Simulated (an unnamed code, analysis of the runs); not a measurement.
# Scatterers in a linear C chain, part 2 of 5

Aim: how strongly do single defects scatter electrons in this chain?

unnamed code; DFT PBE, plane waves, PAW; relaxation of a chain's period (the session's first sound run).

So far. Step 2 (The relaxed wire): The cell's length comes to 1.283 Å with no moment. Step 3 (The wire at its relaxed period): At the computed energy nearest the Fermi level there are 2 channels a spin, and the thermal average gives 2.00 G₀.

### Step 4. Transmission, 16 atoms, defect one atom moved sideways, not relaxed

This step: DFT PBE, plane waves, PAW; transmission of a junction in a chain (unnamed code).

System of this step: linear C chain, one atom moved sideways, not relaxed. The cell holds 16 atoms: 16 C. Its edges and angles: a = 7.500 Å, b = 7.500 Å, c = 20.520 Å, α = 90.0°, β = 90.0°, γ = 90.0°. Regions: held atoms, 8 atoms (8 C); free atoms, 8 atoms (8 C). Vacuum lies along a and b. The structure's axis is c.

The cell is now read as a scatterer between two semi-infinite leads, named by two sites one period apart. The scattering states in its self-consistent potential are matched to the leads' states at each energy. One point across is taken, as for a wire in vacuum.

The input, input.yaml:

```yaml
crystal:
  lattice:
    - [7.5, 0.0, 0.0]
    - [0.0, 7.5, 0.0]
    - [0.0, 0.0, 20.5202488094]
  atoms:
    - { symbol: C, position: [0.5, 0.5, 0.0] }
    - { symbol: C, position: [0.5, 0.5, 0.0625] }
    - { symbol: C, position: [0.5, 0.5, 0.125] }
    - { symbol: C, position: [0.5, 0.5, 0.1875] }
    - { symbol: C, position: [0.5, 0.5, 0.25] }
    - { symbol: C, position: [0.5, 0.5, 0.3125] }
    - { symbol: C, position: [0.5, 0.5, 0.375] }
    - { symbol: C, position: [0.5, 0.5, 0.4375] }
    - { symbol: C, position: [0.66, 0.5, 0.5] }
    - { symbol: C, position: [0.5, 0.5, 0.5625] }
    - { symbol: C, position: [0.5, 0.5, 0.625] }
    - { symbol: C, position: [0.5, 0.5, 0.6875] }
    - { symbol: C, position: [0.5, 0.5, 0.75] }
    - { symbol: C, position: [0.5, 0.5, 0.8125] }
    - { symbol: C, position: [0.5, 0.5, 0.875] }
    - { symbol: C, position: [0.5, 0.5, 0.9375] }
kpoints:
  mp_grid: { grid: [1, 1, 6] }
scf:
  occupations: { method: fermi_dirac, width: 0.05 }
hamiltonian:
  xc: pbe
output:
  transmission:
    e_range: [-2, 2]
    de: 0.035
    kmesh: [1, 1]
    reduced_basis: true
    leads: [[15, 0]]
  dos: { projected: true, e_range: [-4, 3] }
  write_potential: true
  write_density: true
  volumetric_format: npy
  elf: true
```

Run with:

```sh
$ dft run input.yaml --threads 4 --pin off --max-ram 8192MiB --backend cpu --events-out ev --progress --plain --runs-dir out
```

Numbers of over 12 decimals in the logs are rounded to 6 here.

The log of the run:

```text
[...]
Crystal: 16 atoms, lattice volume = 1154.264 Å³
Basis set: ecut = 420 eV, 22613 PW (Γ)
Bands: 48, of which v1, the nominal top of the filled ones, is band 32 counted from 1 (31 counted from 0)
Symmetry: 4 space group operations
[...]
k-points: 4 of 6
[...]
SCF iter   1: F=—  HF=-3993.561365 eV  |F-HF|=—  |Δ(HF+E_count)|=         —  Δρ=4.42e-3  dr2=4.55e-1  ethr=1.77e-3  ⟨swp⟩=13.8  Hψ=1323  notcnv=0  defer=13
[...]
SCF iter  10: F=-3993.533677 eV  HF=-3993.533677 eV  |F-HF|=1.52e-8  |Δ(HF+E_count)|=   6.31e-8  Δρ=1.22e-6  dr2=3.41e-8  ethr=1.56e-10  ⟨swp⟩=21.5  Hψ=1115  notcnv=0
SCF 1 converged in 10 iterations: F = -3993.533677 eV  dr2 = 3.41e-8
[...]
transmission: 26 of 156 steps passed
transmission: 52 of 156 steps passed
[...]
transmission: 156 of 156 steps passed
WARN: The output density's exchange-correlation potential varies sharply where the density is thin. Do not read a vacuum level from v_tot or v_xc, or from such a field of the output density. On a cell that repeats whose density bears no net charge and no dipole along the vacuum's axis use v_es (v_loc + v_h of the components); under efield.dipole_correction with no amplitude use v_es + v_field, which holds any externa [...]
SCF converged after 10 iterations
Free energy (F): -3993.533677 eV
[...]
Internal energy: -3993.477619 eV  (E = F + TS)
E sigma→0 (E₀):  -3993.505648 eV
Entropy (-TS):   -0.056058 eV (-3.504 meV/atom)
Fermi energy:    -3.963156 eV
[...]
--- Band table (eV) ---
  k-point 0: bands = [... 28 lower, -5.9266, -5.5005, -4.8116, -3.9594, -3.7527, -3.6474, -2.6582, -1.6986, ... 12 higher]
  k-point 1: bands = [... 28 lower, -5.8886, -5.3795, -4.8541, -4.0633, -3.9166, -3.3268, -2.6826, -1.8380, ... 12 higher]
  k-point 2: bands = [... 28 lower, -5.8150, -5.1385, -4.9365, -4.3941, -3.8345, -2.9660, -2.7340, -2.1292, ... 12 higher]
  k-point 3: bands = [... 28 lower, -5.7780, -4.9778, -4.9618, -4.5962, -3.7941, -2.7614, -2.7280, -2.3513, ... 12 higher]
--- Transmission ---
  basis      : 497 plane waves across, 26 finite elements along
  points     : 1, standing for a mesh of 1 x 1
[...]
crystal 0  : C1, at the sites [15, 0], period 1.2825 Å, over 19.24 Å; its Hamiltonian steps by up to 13.3 meV
[...]
filled         : 62.4 meV over the level at which it is neutral
    channels       : 2.000000e0 a spin
[...]
junction   : crystal 0 to crystal 0, 0.11 to 19.35 Å
    transmission   : 9.889848e-1 a spin
    error estimate : 1.506857e-4 a spin from the reduction of the transverse basis, at the most 1.914002e-4 at -0.915000 eV
    conductance    : 1.3632e14 S/m² at 300 K (1.3633e14 on every other energy)
    error estimate : 0.0 % from the energy spacing and 0.0 % from band edges of the leads and from resonances (wavevectors taken as independent; lower de), 0.0 % from the reduction of the transverse basis, 0.5 % from the steps of its leads' Hamiltonians or their offsets (lay more layers), 1.1 % from the distance to neutral
    resistance     : 3.7059e-3 Ω µm² beyond half of each lead's own
```

Wall time 12 s (4 threads of Intel Xeon Platinum 8488C (Sapphire Rapids), shared host); peak memory 1.3 GiB; 40 s of CPU time.

This step gave:

```yaml
energy_at_zero_smearing: -3993.5056 eV
transmission_at_the_energy_nearest_the_fermi_level_one_spin: 0.9890
step_of_the_lead_s_hamiltonian: 13.3 meV
conductance_of_the_junction: 0.9897 G₀
```

The transmission, one spin by energy, zero at the Fermi level:

```csv
energy (eV),"transmission, one spin"
-2.00,0.386
-1.90,0.412
-1.79,0.442
-1.69,0.476
-1.58,0.512
-1.48,0.550
-1.37,0.589
-1.23,0.643
-1.12,0.682
-1.02,0.721
-0.92,0.758
-0.81,0.792
-0.70,0.825
-0.60,0.855
-0.49,0.884
-0.39,0.910
-0.28,0.934
-0.18,0.956
-0.07,0.976
-0.01,0.989
0.07,1.00
0.17,1.02
0.28,1.03
0.38,1.04
0.48,1.04
0.59,1.04
0.69,1.03
0.80,1.01
0.91,0.987
1.01,0.955
1.11,0.916
1.22,0.871
1.36,0.805
1.47,0.752
1.57,0.699
1.68,0.646
1.78,0.595
1.89,0.546
1.99,0.500
```

The open channels of the lead, one spin stays at 2 for energy from -2 to 1.99 eV.

Projected DOS an atom over height of the atomic layer and energy from the Fermi level. Layers: C C C C C C C C C C C C C C C C (hydrogen named only where alone); broadened by a Gaussian of 0.15 eV, since few k-points sample the long cell.

Ten even steps from '_' (0.02 states/eV) to '@' (1.08 states/eV), each cell a mean:
```
--__--....::__==++==__::....--__
--..--..::::..==%%==..::::..--..
..__..____..__..++..__..____..__
________________==______________
__..__..__..__::++::__..__..__..
__++__++__++__##++##__++__++__++
__--__--__--__======__--__--__--
__..__..__..__..==..__..__..__..
........__..__..==..__..__......
==__==__--::::++==++::::--__==__
==__==..--::..++--++..::--..==__
::__::....::__------__::....::__
..........__..::--::..__........
__==....==__====++====__==....==
__==....==__--==::==--__==....==
__--....--__::------::__--....--
--....--__::----%%----::__--....
==....==__..----++----..__==....
++::::++::::++##%%##++::::++::::
::::..::::..--**%%**--..::::..::
__::--....----++==++----....--::
__++@@==..##@@##==##@@##..==@@++
```
Columns: height of the atomic layer (Å) from 0 to 19.2; rows upwards: energy from the Fermi level (eV) from -3.98 to 1.47.

Valence density in the ca plane at fractional y = 0.500, with atoms of C within 0.2 Å of it. It is the smooth field of the valence electrons, not physical close to the nuclei.

Values in e/Å³, 11 rows by 16 columns, each cell a mean:
```
0.0 0.0 0.0 0.0 0.0 0.0 0.0 0.0 0.0 0.0 0.0 0.0 0.0 0.0 0.0 0.0
0.0 0.0 0.0 0.0 0.0 0.0 0.0 0.0 0.0 0.0 0.0 0.0 0.0 0.0 0.0 0.0
0.0 0.0 0.0 0.0 0.0 0.5 0.4 0.0 0.0 0.0 0.0 0.0 0.0 0.0 0.0 0.0
0.1 0.1 0.1 0.1 0.2 1.2 1.0 0.1 0.1 0.1 0.1 0.1 0.1 0.1 0.1 0.1
1.0 1.0 1.0 1.1 1.0 1.0 1.0 1.0 1.1 1.0 1.0 1.0 1.0 1.0 1.0 1.0
2.0 2.0 2.0 2.0 1.8 0.7 0.9 1.9 2.0 2.0 2.0 2.0 1.9 1.9 2.0 2.0
0.6 0.6 0.6 0.6 0.6 0.2 0.3 0.6 0.6 0.6 0.6 0.6 0.6 0.6 0.6 0.6
0.1 0.1 0.1 0.1 0.1 0.0 0.0 0.1 0.1 0.1 0.1 0.1 0.1 0.1 0.1 0.1
0.0 0.0 0.0 0.0 0.0 0.0 0.0 0.0 0.0 0.0 0.0 0.0 0.0 0.0 0.0 0.0
0.0 0.0 0.0 0.0 0.0 0.0 0.0 0.0 0.0 0.0 0.0 0.0 0.0 0.0 0.0 0.0
0.0 0.0 0.0 0.0 0.0 0.0 0.0 0.0 0.0 0.0 0.0 0.0 0.0 0.0 0.0 0.0
```
Columns run along c (16.0 Å, from fractional 0.22 to 1.00 of the cell), rows up along a (7.5 Å). Atoms in or near the plane, at fractional coordinates: C at (0.25, 0.50), C at (0.31, 0.50), C at (0.38, 0.50), C at (0.44, 0.50), C at (0.50, 0.66), C at (0.56, 0.50), C at (0.62, 0.50), C at (0.69, 0.50), C at (0.75, 0.50), C at (0.81, 0.50), C at (0.88, 0.50), C at (0.94, 0.50).

Electrostatic potential energy in the ca plane at fractional y = 0.500, with atoms of C within 0.2 Å of it. With pseudopotentials it is smooth inside the atoms' cores, unlike the true potential.

Values in eV, 11 rows by 16 columns, each cell a mean:
```
  1   1   1   2   2   2   2   2   2   1   1   1   1   1   1   1
  1   1   1   2   2   2   2   2   2   1   1   1   1   1   1   1
  1   1   1   1   1  -8  -6   1   1   1   1   1   1   1   1   1
 -1   0   0   0  -1 -41 -32   0   0  -1   0  -1  -1  -1  -1  -1
-23 -21 -23 -25 -25 -22 -21 -23 -25 -25 -22 -22 -25 -26 -24 -21
-52 -50 -52 -58 -57 -13 -22 -54 -59 -55 -51 -51 -56 -60 -53 -50
-11 -10 -11 -12 -12  -2  -4 -11 -13 -12 -10 -11 -12 -13 -12 -10
  0   0   0   1   1   1   1   1   1   0   0   0   0   0   0   0
  1   1   1   2   2   2   2   2   1   1   1   1   1   1   1   1
  1   1   1   2   2   2   2   2   2   1   1   1   1   1   1   1
  1   1   1   2   2   2   2   2   2   1   1   1   1   1   1   1
```
Columns run along c (16.0 Å, from fractional 0.22 to 1.00 of the cell; values clipped at the 3rd and 97th percentile), rows up along a (7.5 Å). Atoms in or near the plane, at fractional coordinates: C at (0.25, 0.50), C at (0.31, 0.50), C at (0.38, 0.50), C at (0.44, 0.50), C at (0.50, 0.66), C at (0.56, 0.50), C at (0.62, 0.50), C at (0.69, 0.50), C at (0.75, 0.50), C at (0.81, 0.50), C at (0.88, 0.50), C at (0.94, 0.50).

ELF in the ca plane at fractional y = 0.500, with atoms of C within 0.2 Å of it. It is the smooth field of the valence electrons, not physical close to the nuclei.

Values, 11 rows by 16 columns, each cell a mean:
```
0.00 0.00 0.00 0.00 0.03 0.30 0.26 0.02 0.00 0.00 0.00 0.00 0.00 0.00 0.00 0.00
0.00 0.01 0.00 0.00 0.13 0.76 0.69 0.07 0.00 0.00 0.01 0.00 0.00 0.01 0.00 0.00
0.07 0.08 0.05 0.05 0.19 0.89 0.84 0.11 0.05 0.06 0.09 0.07 0.07 0.08 0.07 0.07
0.42 0.45 0.37 0.41 0.32 0.63 0.66 0.29 0.42 0.38 0.45 0.41 0.41 0.44 0.40 0.43
0.69 0.74 0.68 0.69 0.61 0.69 0.73 0.63 0.68 0.66 0.73 0.72 0.66 0.66 0.68 0.73
0.54 0.64 0.57 0.46 0.48 0.60 0.65 0.54 0.45 0.50 0.61 0.61 0.48 0.45 0.53 0.64
0.68 0.71 0.67 0.66 0.74 0.48 0.58 0.73 0.66 0.65 0.71 0.69 0.66 0.67 0.67 0.70
0.29 0.31 0.25 0.32 0.44 0.19 0.26 0.42 0.30 0.26 0.31 0.28 0.28 0.30 0.27 0.29
0.04 0.04 0.03 0.05 0.10 0.02 0.04 0.10 0.05 0.03 0.04 0.03 0.03 0.04 0.03 0.04
0.00 0.00 0.00 0.00 0.01 0.00 0.00 0.01 0.00 0.00 0.00 0.00 0.00 0.00 0.00 0.00
0.00 0.00 0.00 0.00 0.00 0.01 0.00 0.00 0.00 0.00 0.00 0.00 0.00 0.00 0.00 0.00
```
Columns run along c (16.0 Å, from fractional 0.22 to 1.00 of the cell), rows up along a (7.5 Å). Atoms in or near the plane, at fractional coordinates: C at (0.25, 0.50), C at (0.31, 0.50), C at (0.38, 0.50), C at (0.44, 0.50), C at (0.50, 0.66), C at (0.56, 0.50), C at (0.62, 0.50), C at (0.69, 0.50), C at (0.75, 0.50), C at (0.81, 0.50), C at (0.88, 0.50), C at (0.94, 0.50).

By hand: the program gives 1.3632 × 10^14 S/m² over the cell's cross-section of 56.25 Å² = 5.625 × 10^-19 m², so one cell conducts 7.668 × 10^-5 S. Divided by G0 = 2e²/h = 7.748 × 10^-5 S this is 0.990 G0, a resistance of 13.0 kΩ.

The conductance is 0.990 G₀, with 2 channels a spin open in the lead. The lead's Hamiltonian steps by 13.3 meV, which the program lets pass, though it counts in the error estimate.

### Step 5. Landauer integrals, 16 atoms

This step: Landauer integrals over the computed T(E), interpolated linearly between its energies (analysis of the runs above).

Conductance and thermopower are moments of T(E) over the thermal window; sliding the window along E stands for a gate that leaves T(E) rigid.

This step gave:

- conductance at 300 K, interpolated from T(E): 0.9896 G₀
- thermopower at 300 K: -1.271 μV/K
- Lorenz number over L0: 0.9986

T(E) held rigid; rough near sharp steps of T(E). Table of conductance at 300 K by shift of the leads' level:

shift of the leads' level (eV), conductance at 300 K (G₀) and a bar from the least value:
```
     -1.6       0.50 
     -1.4       0.58 ####
     -1.2       0.65 ########
     -1.0       0.73 #############
     -0.8       0.80 ################
     -0.6       0.86 ####################
     -0.4       0.91 #######################
     -0.2       0.95 #########################
      0.0       0.99 ###########################
      0.2       1.02 #############################
      0.4       1.04 ##############################
      0.6       1.04 ##############################
      0.8       1.01 #############################
      1.0       0.96 #########################
      1.2       0.88 #####################
      1.4       0.78 ################
      1.6       0.68 ##########
```

T(E) held rigid; rough near sharp steps of T(E). Table of thermopower at 300 K by shift of the leads' level:

```csv
shift of the leads' level (eV),thermopower at 300 K (μV/K)
-1.65,-5.08
-1.55,-5.02
-1.45,-4.88
-1.40,-4.77
-1.30,-4.53
-1.20,-4.23
-1.10,-3.92
-1.05,-3.75
-0.95,-3.42
-0.85,-3.10
-0.75,-2.79
-0.65,-2.51
-0.60,-2.38
-0.50,-2.15
-0.40,-1.94
-0.30,-1.76
-0.20,-1.59
-0.15,-1.51
-0.05,-1.35
0.05,-1.19
0.15,-0.994
0.20,-0.886
0.30,-0.638
0.40,-0.337
0.50,0.0209
0.60,0.438
0.65,0.668
0.75,1.17
0.85,1.70
0.95,2.27
1.05,2.84
1.10,3.12
1.20,3.66
1.30,4.17
1.40,4.63
1.45,4.84
1.55,5.22
1.65,5.54
```

The two levels move by half the bias each and T(E) is held rigid. Table of current from the zero-bias T(E) by bias:

```csv
bias (V),current from the zero-bias T(E) (μA)
0.000,0
0.100,7.67
0.200,15.3
0.300,23.0
0.400,30.6
0.500,38.3
0.600,45.9
0.700,53.4
0.800,61.0
0.900,68.5
1.000,76.0
1.100,83.4
1.200,90.8
1.300,98.0
1.400,105
1.500,112
1.600,119
1.700,126
1.800,133
1.900,140
2.000,147
```

By hand, Mott's formula: S = −(π²k²T/3e) d ln T/dE, and π²k²T/3e = 7.33 μV/K × eV at 300 K. The computed T is 0.976 at -0.075 eV and 1.00 at +0.065 eV, so d ln T/dE ≈ 0.175 per eV and S ≈ -1.28 μV/K, against -1.27 from the integrals.

The thermopower is -1.27 μV/K. The Lorenz ratio is 1.00, where the Wiedemann-Franz law gives 1. Moving the level by up to 0.1 eV either way gives -1.4 to -1.1 μV/K.

(Continued in part 3 of 5.)

[Logs are printed without paths, hosts, clocks, repeated set-up lines and the standing remarks that a program may print on its own settings, such as how far it seeks lower states.]

[Hosts, paths, dates, database ids (printed as entryN), source tags and the programs' standing remarks are cut or masked in the printed files.]
